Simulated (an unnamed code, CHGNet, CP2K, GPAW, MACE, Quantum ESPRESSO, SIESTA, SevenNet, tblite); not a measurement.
## SIESTA runs on random packing of Ge16S84 (at. %) (83 atoms)

Wanted: SIESTA inputs and outputs for random packing of Ge16S84 (at. %) (83 atoms), checked against a plane-wave reference.

Program: SIESTA 5.4.2. Level of theory: the method is named at each step. Results are calculated unless marked as measured.

**1. Starting point**

The cell holds 83 atoms: 13 Ge and 70 S. Its edges and angles: a = 12.944 Å, b = 12.944 Å, c = 12.944 Å, α = 90.0°, β = 90.0°, γ = 90.0°. 83 atoms (13 Ge, 70 S) packed at random in a cube at 2.44 g/cm³ and pushed apart as soft spheres; a start for melting by ab initio MD, not an equilibrated structure. Then every atom was moved at random, 0.03 Å r.m.s. a Cartesian component.

The yardstick, on the same geometry:

```
method                 : Kohn-Sham DFT, PBE, SSSP efficiency 1.3.0 pseudopotentials, plane waves (Quantum ESPRESSO 7.5); sssp-pbe-1.3.0-efficiency, cutoffs 45/360 Ry, Γ point
r.m.s. force component : 0.8105 eV/Å
longest force          : 3.02 eV/Å
pressure               : -6.826 GPa
time                   : 17 min on 4 MPI ranks of Intel Xeon Platinum 8259CL at 2.50GHz (Skylake/Cascade Lake), shared host
CPU time               : 67 min
```

**2. PBE, DZP, shift 0.01 Ry, mesh 300 Ry**

Method: Kohn-Sham DFT, PBE, PseudoDojo 0.4.1 norm-conserving pseudopotentials (converted to PSML), numerical atomic orbitals (DZP), diagonalisation.

The .psml files are PseudoDojo norm-conserving potentials that we converted to this format, checked against plane waves on the same files for H, C, O, Si, Ge and Ca alone.

Contents of input.fdf:

```
SystemLabel cell
NumberOfAtoms 83
NumberOfSpecies 2
%block ChemicalSpeciesLabel
  1 32 Ge
  2 16 S
%endblock ChemicalSpeciesLabel
LatticeConstant 1.0 Ang
%block LatticeVectors
  12.94450 0.00000 0.00000
  0.00000 12.94450 0.00000
  0.00000 0.00000 12.94450
%endblock LatticeVectors
PAO.BasisSize DZP
PAO.EnergyShift 0.01 Ry
XC.Functional GGA
XC.Authors PBE
MeshCutoff 300 Ry
%block kgrid_Monkhorst_Pack
  1 0 0 0.0
  0 1 0 0.0
  0 0 1 0.0
%endblock kgrid_Monkhorst_Pack
SolutionMethod diagon
OccupationFunction FD
ElectronicTemperature 580 K
SCF.Mixer.Method Pulay
SCF.Mixer.Weight 0.15
SCF.Mixer.History 8
SCF.Mix Hamiltonian
MaxSCFIterations 300
SCF.DM.Tolerance 1e-04
SCF.H.Tolerance 1.0e-3 eV
WriteForces T
Write.HirshfeldPop T
Write.VoronoiPop T
Write.DM F
Write.H F
XML.Write F
AtomicCoordinatesFormat Fractional
%block AtomicCoordinatesAndAtomicSpecies
  0.28153 0.08734 0.96950 1
  0.15948 0.74855 0.82765 1
  0.55773 0.11187 0.30523 1
  0.57144 0.59363 0.57912 1
  0.21429 0.35200 0.15525 1
  0.92901 0.23526 0.29890 1
  0.32140 0.35235 0.44852 1
  0.83156 0.78455 0.64114 1
  0.00406 0.04258 0.95174 1
  0.43807 0.68624 0.74377 1
  0.46410 0.15297 0.12334 1
  0.10970 0.55508 0.55487 1
  0.19544 0.92116 0.19982 1
  0.82037 0.96806 0.36842 2
  0.14896 0.04962 0.32829 2
  0.97709 0.67377 0.48019 2
  0.35574 0.19699 0.73893 2
  0.13761 0.22506 0.76247 2
  0.98438 0.58862 0.20609 2
  0.97347 0.03787 0.70080 2
  0.59221 0.50102 0.32685 2
  0.61061 0.41444 0.82957 2
  0.95137 0.84532 0.86866 2
  0.90235 0.44307 0.89438 2
  0.16293 0.03625 0.76198 2
  0.40182 0.72520 0.31526 2
  0.53256 0.56067 0.06827 2
  0.66559 0.74843 0.73504 2
  0.01181 0.44052 0.07895 2
  0.09841 0.84820 0.98969 2
  0.79444 0.51624 0.31571 2
  0.53949 0.85655 0.17055 2
  0.07687 0.15024 0.17956 2
  0.75008 0.93170 0.05582 2
  0.89370 0.14453 0.57490 2
  0.54090 0.97633 0.68686 2
  0.22756 0.69530 0.08837 2
  0.33093 0.72217 0.91042 2
  0.71723 0.63804 0.45270 2
  0.45784 0.06883 0.84705 2
  0.62297 0.32582 0.53426 2
  0.36698 0.47157 0.74559 2
  0.20619 0.39069 0.95635 2
  0.31221 0.51772 0.35093 2
  0.35034 0.52583 0.17129 2
  0.30575 0.57632 0.54550 2
  0.46690 0.32706 0.64979 2
  0.71428 0.24407 0.30553 2
  0.60217 0.87392 0.87796 2
  0.20089 0.66910 0.40843 2
  0.30391 0.81424 0.68444 2
  0.89722 0.76206 0.19148 2
  0.64345 0.62177 0.90268 2
  0.41227 0.01066 0.40651 2
  0.81516 0.60457 0.73232 2
  0.19878 0.59981 0.72448 2
[... 23 atom lines left out ...]
  0.00709 0.90347 0.35470 2
  0.11429 0.24421 0.37329 2
  0.75270 0.41112 0.99123 2
  0.69240 0.80159 0.25211 2
%endblock AtomicCoordinatesAndAtomicSpecies
```

Command:

```console
$ OMP_NUM_THREADS=1 mpirun -np 2 siesta < input.fdf > output.txt
```

Log:

```text
Version         : 5.4.2
reinit: System Name:
reinit: System Label: cell
initatom: Reading input for the pseudopotentials and atomic orbitals ----------
Species number:   1 Atomic number:   32 Label: Ge
Species number:   2 Atomic number:   16 Label: S
Ground state valence configuration (from tables):   4s02  4p02  4d00  4f00
Ground state valence configuration (from tables):   3s02  3p04  3d00  4f00
---- Processing specs for species: Ge
GGA--PBE XC_GGA_X_PBE--XC_GGA_C_PBE pb
Semicore shell(s) with 10 electrons included in the valence for Ge
---- Processing specs for species: S
GGA--PBE XC_GGA_X_PBE--XC_GGA_C_PBE pb
Semicore shell(s): 3d
Fallback to non-perturbative polarization scheme for Ge
Please see the manual if this is not desired in principle
Ge pseudopotential only contains V_ls up to l=2 -- lmxkb reset.
S pseudopotential only contains V_ls up to l=2 -- lmxkb reset.
Using PAO.SplitTailNorm
%block ChemicalSpeciesLabel
    1   32 Ge                      # Species index, atomic number, species label
    2   16 S                       # Species index, atomic number, species label
%endblock ChemicalSpeciesLabel
%block PAO.Basis                 # Define Basis set
Ge                    4                    # Species label, number of l-shells
 n=4   0   2                         # n, l, Nzeta
   5.264      3.748
   1.000      1.000
 n=4   1   2                         # n, l, Nzeta
   6.996      5.083
   1.000      1.000
 n=3   2   1                         # n, l, Nzeta
   2.782
   1.000
 n=4   2   1                         # n, l, Nzeta
   6.996
   1.000
S                     2                    # Species label, number of l-shells
 n=3   0   2                         # n, l, Nzeta
   4.449      3.085
   1.000      1.000
 n=3   1   2 P   1                   # n, l, Nzeta, Polarization, NzetaPol
   5.501      3.851
   1.000      1.000
%endblock PAO.Basis
coor:   Atomic-coordinates input format  =     Fractional
siesta: System type = bulk
initatomlists: Number of atoms, orbitals, and projectors:     83  1144  1494
siesta: ******************** Simulation parameters ****************************
Total number of electrons:   602.000000
Total ionic charge:   602.000000
 Kpoints in:            1 . Kpoints trimmed:            1
siesta: k-grid: Number of k-points = 1
siesta: k-points from Monkhorst-Pack grid
siesta: k-cutoff (effective) =     6.472 Ang
siesta: k-point supercell and displacements
siesta: k-grid:     1     0     0      0.000
siesta: k-grid:     0     1     0      0.000
siesta: k-grid:     0     0     1      0.000
                     ====================================
                        Single-point calculation
                     ====================================
outcell: Unit cell vectors (Ang):
       12.944500    0.000000    0.000000
        0.000000   12.944500    0.000000
        0.000000    0.000000   12.944500
outcell: Cell vector modules (Ang)   :   12.944500   12.944500   12.944500
outcell: Cell angles (23,13,12) (deg):     90.0000     90.0000     90.0000
outcell: Cell volume (Ang**3)        :   2168.9815
Gamma-point calculation with multiply-connected orbital pairs
Gamma-point calculation with multiply-connected orbital pairs
Folding of H and S implicitly performed
Folding of H and S implicitly performed
new_DM -- step:     1
Initializing Density Matrix...
Attempting to read DM from file... Failed...
DM filled with atomic data:
InitMesh: MESH = 144 x 144 x 144 = 2985984
InitMesh: Mesh cutoff (required, used) =   300.000   342.024 Ry
stepf: Fermi-Dirac step function
        iscf     Eharris(eV)        E_KS(eV)     FreeEng(eV)     dDmax    Ef(eV) dHmax(eV)
   scf:    1   -52416.211914   -52440.849903   -52441.265076  0.698581 -4.205512 13.818304
   scf:    2   -51703.731053   -52289.821735   -52290.395951  1.090297 -4.155382 28.307710
   scf:    3   -52434.763264   -52496.886168   -52497.456881  0.884209 -4.226971  6.644730
   scf:    4   -52483.306126   -52501.026675   -52501.588980  0.293221 -4.264479  4.877176
   scf:    5   -52498.502828   -52505.518945   -52506.088884  0.220901 -4.296089  3.371213
   scf:    6   -52502.212873   -52506.686316   -52507.313142  0.220759 -4.336145  4.296277
[...]
scf:   33   -52508.826672   -52508.826668   -52509.493739  0.000040 -4.549063  0.001112
   scf:   34   -52508.826680   -52508.826674   -52509.493739  0.000075 -4.549048  0.001724
   scf:   35   -52508.826657   -52508.826666   -52509.493739  0.000051 -4.549037  0.000819
SCF Convergence by DM+H criterion
max |DM_out - DM_in|         :     0.0000510799
max |H_out - H_in|      (eV) :     0.0008193500
SCF cycle converged after 35 iterations
Using DM_out to compute the final energy and forces
siesta: E_KS(eV) =           -52508.8267
siesta: E_KS - E_eggbox =    -52508.8267
siesta: Atomic forces (eV/Ang):
     1    1.072068    0.279483   -0.796375
     2   -0.280315    0.366410    0.172839
     3   -0.103379   -0.578516    0.961906
     4    0.230334    0.639451   -0.611459
     5    0.420870    0.616381   -0.782243
     6    0.074444   -0.334404   -1.296163
[...]
81   -0.115882    0.564790    1.403348
    82    0.417994   -0.557768   -0.857994
    83   -2.033937    0.783024   -1.593004
----------------------------------------
   Tot   -0.001383   -0.013758    0.013882
----------------------------------------
   Max    2.119623
   Res    0.734258    sqrt( Sum f_i^2 / 3N )
----------------------------------------
   Max    2.119623    constrained
Stress tensor Voigt[x,y,z,yz,xz,xy] (kbar):       86.01       68.00       74.46       -5.36        3.70       -3.36
(Free)E + p*V (eV/cell)   -52612.5898
Target enthalpy (eV/cell)   -52509.4937
siesta: Program's energy decomposition (eV):
siesta: Ebs     =     -8655.519528
siesta: Eions   =     69423.963211
siesta: Ena     =     13079.069069
siesta: Ekin    =     30889.146133
siesta: Enl     =    -13881.398598
siesta: DEna    =       402.591854
siesta: DUscf   =        14.769610
siesta: Ex      =    -12657.616931
siesta: Ec      =      -931.424592
siesta: Exc     =    -13589.041524
siesta: Eharris =    -52508.826657
siesta: Etot    =    -52508.826666
siesta: FreeEng =    -52509.493739
siesta: Final energy (eV):
siesta:  Band Struct. =   -8655.519528
siesta:       Kinetic =   30889.146133
siesta:       Hartree =   17036.533937
siesta:         Exch. =  -12657.616931
siesta:         Corr. =    -931.424592
siesta:   Exch.-corr. =  -13589.041524
siesta:  Ion-electron =  -62921.002988
siesta:       Ion-ion =  -23924.462224
siesta:         Total =  -52508.826666
siesta:         Fermi =      -4.549037
siesta: Stress tensor (static) (eV/Ang**3):
siesta:     0.053683   -0.002095    0.002309
siesta:    -0.002095    0.042439   -0.003343
siesta:     0.002309   -0.003343    0.046474
siesta: Cell volume =       2168.981459 Ang**3
siesta: Pressure (static):
siesta:                Solid            Molecule  Units
siesta:          -0.00051769         -0.00058956  Ry/Bohr**3
siesta:          -0.04753201         -0.05413085  eV/Ang**3
siesta:         -76.15468049        -86.72718240  kBar
    Orbital volume contribution        =          37.965582 eV
    (Free)E + p_basis*V_orbitals       =      -52471.528157 eV
    (Free)Eharris+ p_basis*V_orbitals  =      -52471.528148 eV
Hirshfeld Atomic Populations:
Atom #   charge [q] valence [e]  Species
     1     0.239046   13.760954  Ge
     2     0.153060   13.846940  Ge
     3     0.180520   13.819480  Ge
     4     0.217994   13.782006  Ge
     5     0.156285   13.843715  Ge
     6     0.239261   13.760739  Ge
[...]
14    -0.029370    6.029370  S
    15     0.036082    5.963918  S
    16    -0.107247    6.107247  S
    17    -0.019540    6.019540  S
    18     0.005798    5.994202  S
    19     0.031864    5.968136  S
[...]
--------------------
 Total    -0.000022
Voronoi Atomic Populations:
Atom #   charge [q] valence [e]  Species
[...]
11     0.174027   13.825973  Ge
    12     0.235472   13.764528  Ge
    13     0.248235   13.751765  Ge
[...]
81    -0.077784    6.077784  S
    82     0.049563    5.950437  S
    83     0.043197    5.956803  S
--------------------
 Total    -0.000022
```

Banners, paths, timers and routine set-up lines are dropped from the logs unmarked, and long logs keep their key lines alone; longer cuts are marked.

Numbers from this run, and their distance from the reference:

```yaml
r_m_s_force_component: 0.7343 eV/Å
r_m_s_difference_of_force_components: 181 meV/Å
longest_difference_of_force_vectors: 635.7 meV/Å
force_difference_over_r_m_s_force: 22.34 %
slope_of_forces_against_the_reference_s: 0.8854
correlation_of_force_components: 0.9774
pressure: -7.615 GPa
pressure_difference: -0.7898 GPa
```

Length of the force difference by element (eV/Å):

| element | atoms | mean | most |
| --- | --- | --- | --- |
| Ge | 13 | 0.40 | 0.64 |
| S | 70 | 0.26 | 0.50 |

The surroundings of S80, picked at random, nearest first, numbered as they follow in the input and with coordinates relative to it.

| atom | x | y | z | distance (Å) | Hirshfeld charge (e) | Fx | Fy | Fz (eV/Å) |
| --- | --- | --- | --- | --- | --- | --- | --- | --- |
| S80 | 0.00 | 0.00 | 0.00 | 0.00 | 0.01 | -0.99 | 0.40 | 0.14 |
| S14 | -2.42 | 0.84 | 0.18 | 2.56 | -0.03 | 1.50 | -0.04 | -1.72 |
| S15 | 1.84 | 1.89 | -0.34 | 2.66 | 0.04 | 0.24 | -0.94 | -1.28 |
| S78 | 0.58 | -0.77 | 2.54 | 2.71 | -0.04 | -0.58 | -0.78 | -0.43 |
| S63 | 2.79 | -0.15 | 0.54 | 2.84 | -0.02 | 0.37 | 0.07 | -0.90 |
| S52 | -1.42 | -1.83 | -2.11 | 3.14 | -0.04 | 0.54 | -0.02 | 0.26 |
| S58 | -1.74 | 1.57 | -2.11 | 3.16 | -0.02 | -0.54 | -0.43 | 1.38 |
| Ge13 | 2.44 | 0.23 | -2.00 | 3.16 | 0.19 | 0.42 | -0.69 | 0.04 |
| S16 | -0.39 | -2.97 | 1.62 | 3.41 | -0.11 | 0.43 | 1.13 | 0.83 |
| S73 | 0.89 | 2.71 | 1.89 | 3.42 | 0.06 | 0.79 | 1.35 | 0.81 |

Forces lie 22 % from the reference's.

**3. What came out**

| Item | Value |
| --- | --- |
| force difference from the reference | SIESTA PBE, DZP, shift 0.01 Ry, mesh 300 Ry, 22 % |

**Reading.** The PBE run in local orbitals differs by 22 % (SIESTA PBE, DZP, shift 0.01 Ry, mesh 300 Ry); basis, grid and potentials can all enter. SIESTA PBE, DZP, shift 0.01 Ry, mesh 300 Ry softens the forces by a factor of 0.89 while following their directions (correlation 0.977). The reference's pressure holds the uncorrected Pulay stress of its 45 Ry basis, so small pressure differences, and their order, may be the reference's own error. The reference's pressure of -6.8 GPa belongs to a cell and atoms that aren't relaxed at this level. The electronic-structure runs sample only Γ, in a cell whose shortest periodic width is 13 Å, which is coarse for a cell with partly filled levels.

[Also dropped from logs without a mark: logging warnings of Python, and SIESTA's first energy breakdown and zero terms.]

[Logs are printed without paths, hosts, clocks, repeated set-up lines and the standing remarks that a program may print on its own settings, such as how far it seeks lower states.]

[Hosts, paths, dates, database ids (printed as entryN), source tags and the programs' standing remarks are cut or masked in the printed files.]

[In the cut log the line «Semicore shell(s)» belongs to another species than the heading above it.]
